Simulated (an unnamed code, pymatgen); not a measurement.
# Mg₃Pb₂S₂, a series: vacancies on the Mg site 4

Space group R-3m (no. 166), a = 6.2629 Å, c = 14.4419 Å.

```csv
site,atom,x,y,z
3b,Pb,1/3,2/3,1/6
3a,Pb,0,0,0
6c,S,1/3,2/3,0.9520
9d,Mg,5/6,1/6,1/6
```

A made-up structure: cell and coordinates come from a PBEsol relaxation of a made-up starting structure.

Simulated with pymatgen: kinematic powder X-ray diffraction, neutral independent atoms without anomalous dispersion, Lorentz-polarisation factor of an unpolarised beam without monochromator; no thermal factor. In this Laue class inequivalent planes fall at the same angle; a line is named by one strong member, which may differ between radiations.

Radiation: Cu Kα (mean) X-rays, λ = 1.54184 Å; lines of intensity 0.1 or more. Sites are counted in the order of the table. The series: vacancies on the Mg site 4. At x = 0.2 the mixed sites hold 0.8 Mg (multiplicity 9), and the other members scale with x.

Line positions don't change along the series; relative intensities do.

```
2θ (°)     hkl  x = 0   0.02    0.2
 17.47     101    0.2    0.2   <0.1
 18.43     003    0.6    0.5    0.2
 20.48     012  100.0  100.0  100.0
 28.50     110   93.0   92.9   92.0
 29.73     104   74.5   74.4   73.8
 33.62     021    2.5    2.5    1.7
 34.16     113    2.6    2.5    2.1
 35.20     015    0.3    0.3    0.4
 35.35     202   47.9   47.4   43.0
 37.36     006   16.8   16.6   15.2
 41.65     024   46.5   46.1   42.4
 45.90     205    2.2    2.1    1.7
 46.02     122   27.5   27.4   27.4
 47.13     107    0.9    0.9    0.8
 47.65     116   31.5   31.5   31.3
 50.48     300   19.4   19.3   19.1
 51.25     214   33.4   33.4   33.0
 53.50     018   11.4   11.4   11.3
 54.19     303    0.6    0.6    0.5
 54.92     125    0.1    0.1    0.2
 57.43     009    0.4    0.4    0.3
 58.99     220   18.2   18.0   16.6
 61.73     208   12.0   11.8   10.8
 62.36     223    0.1    0.1   <0.1
 63.13     312   11.2   11.1   11.1
 64.03     217    0.7    0.7    0.6
 64.46     306   13.1   13.1   13.0
 65.34     119   <0.1   <0.1    0.1
 67.06  1 0 10    7.5    7.5    7.5
 67.45     134   14.9   14.9   14.8
 69.36     128   10.8   10.8   10.7
 69.65     401    0.3    0.3    0.2
 70.69     042    6.7    6.7    6.1
 71.94     226   15.2   15.1   13.8
 74.33  0 1 11    0.1    0.1   <0.1
 74.43  0 2 10    8.5    8.4    7.8
 74.79     404    8.4    8.4    7.7
```

Among lines that reach an intensity of 2 and stay in both lists, at x = 0.2 021 falls most (2.5 to 1.7). Each list is scaled to its own strongest line, so a change of that line moves all others; ratios of lines are what counts.

**Question.** A further sample has I(012) = 100.00 and I(021) = 2.10. What is x?

The ratio I(012)/I(021) runs 39.370 at 0, 40.816 at 0.02, 58.824 at 0.2. The sample's 47.619 interpolates to 0.096 on a logarithmic scale of the ratio; the value used was 0.1.

The same ends with neutrons of λ = 1 Å (isotropic B of 0.42 Å² (Pb), 0.89 Å² (S) and 0.82 Å² (Mg)), 2θ from 1° to 35°, the lines of either list (24 at most); a dash means under 0.1:

```csv
2θ (°),hkl,x = 0,0.2
11.30,101,6.5,4.2
11.92,003,18.1,11.9
13.24,012,19.5,29.5
18.38,110,53.0,70.2
19.15,104,38.7,52.0
21.62,021,30.7,24.2
21.96,113,15.6,14.3
22.72,202,83.3,79.0
23.98,006,31.6,30.7
26.66,024,100.0,100.0
28.52,211,1.9,1.3
29.30,205,24.4,20.8
29.37,122,8.4,12.5
30.06,107,6.3,6.1
30.38,116,16.0,22.4
32.11,300,17.3,22.9
32.58,214,26.9,36.0
33.95,018,6.7,9.3
34.37,303,6.1,5.6
```

Measured cost of this study's runs, whether or not they are used above (Mg3Pb2S2), all on 4 threads of Intel Xeon Platinum 8581C at 2.10GHz (Emerald Rapids), shared host:

| program | run | level | atoms | k-mesh | cutoff | runs | wall time |
| --- | --- | --- | --- | --- | --- | --- | --- |
| pymatgen | X-ray powder pattern | – | – | – | – | 4 | 1.3 to 1.5 s each |
| pymatgen | neutron powder pattern | – | – | – | – | 2 | 1.4 to 1.5 s each |
| unnamed code | cell relaxation | PBEsol | 7 | 6×6×6 | 420 eV | 1 | 12 s |

[Logs are printed without paths, hosts, clocks, repeated set-up lines and the standing remarks that a program may print on its own settings, such as how far it seeks lower states.]

[A formula made up here can match a known compound.]
